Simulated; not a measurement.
# Residual resistivity of an alloy: Re(0001) with 2 layers of random Re-Nb, 2x2

Wanted: resistance against the alloy's length, first Re(0001) with 2 layers of random Re-Nb, 2x2.

Calculated with an electronic-structure code; plane-wave DFT, PBE, PAW files; ballistic transport by layer matching (Landauer), zero bias; PAW set soft_1.

This is a report of a sequence of runs, with most program output left out.

## (1) The structure

The cell holds 48 atoms: 47 Re and 1 Nb. Cell: a = 5.522 Å, b = 5.522 Å, c = 26.749 Å, α = 90.0°, β = 90.0°, γ = 120.0°. It derives from Re. Regions: lead, 40 atoms (40 Re); scattering region, 8 atoms (7 Re and 1 Nb). The structure is stacked along c, and the current runs across the ab planes.

## (2) With 2 alloy layers

In 2 layers a share of 0.125 of the sites is given to Nb at random. The layers about the cell's end stay perfect and serve as the lead. Energies from -0.05 to 0.05 eV in steps of 0.05 eV are too few for the program's thermal sum, so it prints no conductance; for a metal the transmission near the Fermi level serves, at a fraction of the cost.

File input.yaml:

```yaml
crystal:
  lattice:
    - [5.5216, 0.0, 0.0]
    - [-2.7608, 4.7818458695, 0.0]
    - [0.0, 0.0, 26.7492]
  atoms:
    - { symbol: Re, position: [0.1666666667, 0.3333333333, 0.0416666667] }
    - { symbol: Re, position: [0.1666666667, 0.8333333333, 0.0416666667] }
    - { symbol: Re, position: [0.6666666667, 0.3333333333, 0.0416666667] }
    - { symbol: Re, position: [0.6666666667, 0.8333333333, 0.0416666667] }
    - { symbol: Re, position: [0.3333333333, 0.1666666667, 0.125] }
    - { symbol: Re, position: [0.3333333333, 0.6666666667, 0.125] }
    - { symbol: Re, position: [0.8333333333, 0.1666666667, 0.125] }
    - { symbol: Re, position: [0.8333333333, 0.6666666667, 0.125] }
[... 36 atom lines left out ...]
    - { symbol: Re, position: [0.3333333333, 0.1666666667, 0.9583333333] }
    - { symbol: Re, position: [0.3333333333, 0.6666666667, 0.9583333333] }
    - { symbol: Re, position: [0.8333333333, 0.1666666667, 0.9583333333] }
    - { symbol: Re, position: [0.8333333333, 0.6666666667, 0.9583333333] }
kpoints:
  mp_grid: { grid: [5, 5, 1] }
hamiltonian:
  xc: pbe
  pseudopotentials: { kind: paw, paw: { folder: soft_1 } }
scf:
  occupations: { method: fermi_dirac, width: 0.1 }
output:
  transmission:
    leads: [[0, 8]]
    kmesh: [10, 10]
    e_range: [-0.05, 0.05]
    de: 0.05
  write_potential: true
  write_density: true
  volumetric_format: npy
```

Run with:

```sh
$ dft run input.yaml --threads 4 --pin off --max-ram 15360MiB --backend cpu --events-out ev --progress --plain --runs-dir out
```

Run time: 2.2 min. Hardware: 4 threads of Intel Xeon Platinum 8375C at 2.90GHz (Ice Lake), shared host; peak memory 5.6 GiB; 7.7 min of CPU time.

This step gave:

| Quantity | Value |
| --- | --- |
| free energy | -515408.9050 eV |
| energy at zero smearing | -515408.2252 eV |
| Fermi energy | 24.02 eV |
| cell area | 26.40 Å² |
| transmission per spin nearest the Fermi level | 4.545 |
| open channels per spin nearest the Fermi level | 5.38 |
| step of the lead's potential | 9.6 meV |

Per spin. Table of transmission, zone mean by energy, zero at the Fermi level:

```
energy (eV)  transmission, zone mean
    -0.0500                     4.45
     0.0000                     4.54
     0.0500                     4.28
```

Per spin. The open channels, zone mean, lead by energy, zero at the Fermi level:

```
energy (eV)  open channels, zone mean, lead
    -0.0500                            5.32
     0.0000                            5.38
     0.0500                            5.14
```

Transmission over k1 and k2. At 0.0000 eV from the Fermi level.

Ten even steps from '0' (2.67) to '9' (9.64):
```
1200021101
1010010100
1007970011
1009999001
1217999712
1100999900
1110079700
1001010010
1101120002
1111111111
```
Columns: k1 (b1) from -0.5 to 0.4; rows upwards: k2 (b2) from -0.5 to 0.4.

Open channels over k1 and k2. At 0.0000 eV from the Fermi level.

Ten even steps from '0' (3.0) to '9' (11.0):
```
1310131111
2111111211
2018881021
1118998111
1318989813
1111899811
2120188810
2112111111
1111131013
1122111221
```
Columns: k1 (b1) from -0.5 to 0.4; rows upwards: k2 (b2) from -0.5 to 0.4.

Over the solved energies the transmission per spin lies between 4.28 and 4.54, out of 5.28 channels of the lead on average (up to 5.38).

## (3) With 6 alloy layers

In 6 layers a share of 0.125 of the sites is given to Nb at random. A fresh draw is used; the growth of the resistance with length is what counts.

System of this step: Re(0001) with 6 layers of random Re-Nb, 2x2. The cell holds 64 atoms: 61 Re and 3 Nb. Cell: a = 5.522 Å, b = 5.522 Å, c = 35.666 Å, α = 90.0°, β = 90.0°, γ = 120.0°. It derives from Re. Regions: lead, 40 atoms (40 Re); scattering region, 24 atoms (21 Re and 3 Nb). The structure is stacked along c, and the current runs across the ab planes.

File input.yaml:

```yaml
crystal:
  lattice:
    - [5.5216, 0.0, 0.0]
    - [-2.7608, 4.7818458695, 0.0]
    - [0.0, 0.0, 35.6656]
  atoms:
    - { symbol: Re, position: [0.1666666667, 0.3333333333, 0.03125] }
    - { symbol: Re, position: [0.1666666667, 0.8333333333, 0.03125] }
    - { symbol: Re, position: [0.6666666667, 0.3333333333, 0.03125] }
    - { symbol: Re, position: [0.6666666667, 0.8333333333, 0.03125] }
    - { symbol: Re, position: [0.3333333333, 0.1666666667, 0.09375] }
    - { symbol: Re, position: [0.3333333333, 0.6666666667, 0.09375] }
    - { symbol: Re, position: [0.8333333333, 0.1666666667, 0.09375] }
    - { symbol: Re, position: [0.8333333333, 0.6666666667, 0.09375] }
[... 52 atom lines left out ...]
    - { symbol: Re, position: [0.3333333333, 0.1666666667, 0.96875] }
    - { symbol: Re, position: [0.3333333333, 0.6666666667, 0.96875] }
    - { symbol: Re, position: [0.8333333333, 0.1666666667, 0.96875] }
    - { symbol: Re, position: [0.8333333333, 0.6666666667, 0.96875] }
kpoints:
  mp_grid: { grid: [5, 5, 1] }
hamiltonian:
  xc: pbe
  pseudopotentials: { kind: paw, paw: { folder: soft_1 } }
scf:
  occupations: { method: fermi_dirac, width: 0.1 }
output:
  transmission:
    leads: [[0, 8]]
    kmesh: [10, 10]
    e_range: [-0.05, 0.05]
    de: 0.05
  write_potential: true
  write_density: true
  volumetric_format: npy
```

It took 10 min on 4 threads; peak memory 10 GiB; 36 min of CPU time.

Numbers from this step:

| Property | Result |
| --- | --- |
| free energy | -676682.2123 eV |
| energy at zero smearing | -676681.3097 eV |
| Fermi energy | 23.98 eV |
| transmission per spin nearest the Fermi level | 3.677 |
| step of the lead's potential | 5 meV |

Per spin. The transmission, zone mean by energy, zero at the Fermi level:

```
energy (eV)  transmission, zone mean
    -0.0500                     3.50
     0.0000                     3.68
     0.0500                     3.65
```

Over the solved energies the transmission per spin lies between 3.50 and 3.68, out of 5.27 channels of the lead on average (up to 5.38).

## (4) With 10 alloy layers

In 10 layers a share of 0.125 of the sites is given to Nb at random. A fresh draw is used; the growth of the resistance with length is what counts.

System of this step: Re(0001) with 10 layers of random Re-Nb, 2x2. The cell holds 80 atoms: 75 Re and 5 Nb. Its edges and angles: a = 5.522 Å, b = 5.522 Å, c = 44.582 Å, α = 90.0°, β = 90.0°, γ = 120.0°. It derives from Re. Regions: lead, 40 atoms (40 Re); scattering region, 40 atoms (35 Re and 5 Nb). The structure is stacked along c, and the current runs across the ab planes.

File input.yaml:

```yaml
crystal:
  lattice:
    - [5.5216, 0.0, 0.0]
    - [-2.7608, 4.7818458695, 0.0]
    - [0.0, 0.0, 44.582]
  atoms:
    - { symbol: Re, position: [0.1666666667, 0.3333333333, 0.025] }
    - { symbol: Re, position: [0.1666666667, 0.8333333333, 0.025] }
    - { symbol: Re, position: [0.6666666667, 0.3333333333, 0.025] }
    - { symbol: Re, position: [0.6666666667, 0.8333333333, 0.025] }
    - { symbol: Re, position: [0.3333333333, 0.1666666667, 0.075] }
    - { symbol: Re, position: [0.3333333333, 0.6666666667, 0.075] }
    - { symbol: Re, position: [0.8333333333, 0.1666666667, 0.075] }
    - { symbol: Re, position: [0.8333333333, 0.6666666667, 0.075] }
[... 68 atom lines left out ...]
    - { symbol: Re, position: [0.3333333333, 0.1666666667, 0.975] }
    - { symbol: Re, position: [0.3333333333, 0.6666666667, 0.975] }
    - { symbol: Re, position: [0.8333333333, 0.1666666667, 0.975] }
    - { symbol: Re, position: [0.8333333333, 0.6666666667, 0.975] }
kpoints:
  mp_grid: { grid: [5, 5, 1] }
hamiltonian:
  xc: pbe
  pseudopotentials: { kind: paw, paw: { folder: soft_1 } }
scf:
  occupations: { method: fermi_dirac, width: 0.1 }
output:
  transmission:
    leads: [[0, 8]]
    kmesh: [10, 10]
    e_range: [-0.05, 0.05]
    de: 0.05
  write_potential: true
  write_density: true
  volumetric_format: npy
```

It took 15 min on 4 threads; peak memory 8.6 GiB; 55 min of CPU time.

This step gave:

```
free energy                                   : -837955.3275 eV
energy at zero smearing                       : -837954.1451 eV
Fermi energy                                  : 23.95 eV
transmission per spin nearest the Fermi level : 3.088
step of the lead's potential                  : 1.5 meV
```

Per spin. The transmission, zone mean by energy, zero at the Fermi level:

```
energy (eV)  transmission, zone mean
    -0.0500                     2.98
     0.0000                     3.09
     0.0500                     3.07
```

Over the solved energies the transmission per spin lies between 2.98 and 3.09, out of 5.25 channels of the lead on average (up to 5.38).

## (5) The fit

This step: plane-wave DFT, PBE, PAW files; ballistic transport by layer matching (Landauer), zero bias; residual resistivity from the slope of the area resistance, atoms on the host's lattice; PAW set soft_1.

Numbers from this step:

- resistivity: 19.36 µΩ cm
- intercept: 0.03841 fΩ m²
- scatter about the fit: 1.35e-4 fΩ m²

Resistance, by row:

```
run  length (Å)      T  channels N  RA (fΩ m²)
 n2       4.458  4.426        5.28      0.1246
 n6       13.37  3.608       5.267      0.2975
n10       22.29  3.047       5.253      0.4698
```

Area resistance against length of the alloy:

```
length of the alloy (Å)  area resistance (fΩ m²)
                   4.46                    0.125
                  13.37                    0.298
                  22.29                    0.470
```

The area resistance goes from 0.12 to 0.47 fΩ m² between 4.5 and 22.3 Å, a slope of 19 µΩ cm.

By hand from the end points: (0.4698 − 0.1246) fΩ m² / (22.29 − 4.46) Å = 19 µΩ cm, since 1 fΩ m² per Å is 1000 µΩ cm.

## (6) What came out

```
resistivity from the slope  : 19.4 µΩ cm
area resistance over 4.46 Å : 0.125 fΩ m²
area resistance over 13.4 Å : 0.298 fΩ m²
area resistance over 22.3 Å : 0.470 fΩ m²
```

The slope gives 19 µΩ cm. The points scatter by 1.4e-4 fΩ m² about the line, with one random draw a length in a 2x2 cell, so the slope is a rough value. Read with a model of isotropic scattering on a spherical Fermi surface and the lead's 1.5×10¹⁵ S/m², this slope means a mean free path near 26 Å; over these lengths the model's slope is 1.06 times its bulk resistivity, which would be 18 µΩ cm. The draw over the shortest length came out nearly ordered, with 12 symmetry operations, so that point is a poor sample of a random alloy. The atoms sit on the host's lattice, so scattering by size misfit is left out. Spin-orbit coupling is left out, which matters for Re.

[Logs are printed without paths, hosts, clocks, repeated set-up lines and the standing remarks that a program may print on its own settings, such as how far it seeks lower states.]

[Hosts, paths, dates, database ids (printed as entryN), source tags and the programs' standing remarks are cut or masked in the printed files.]
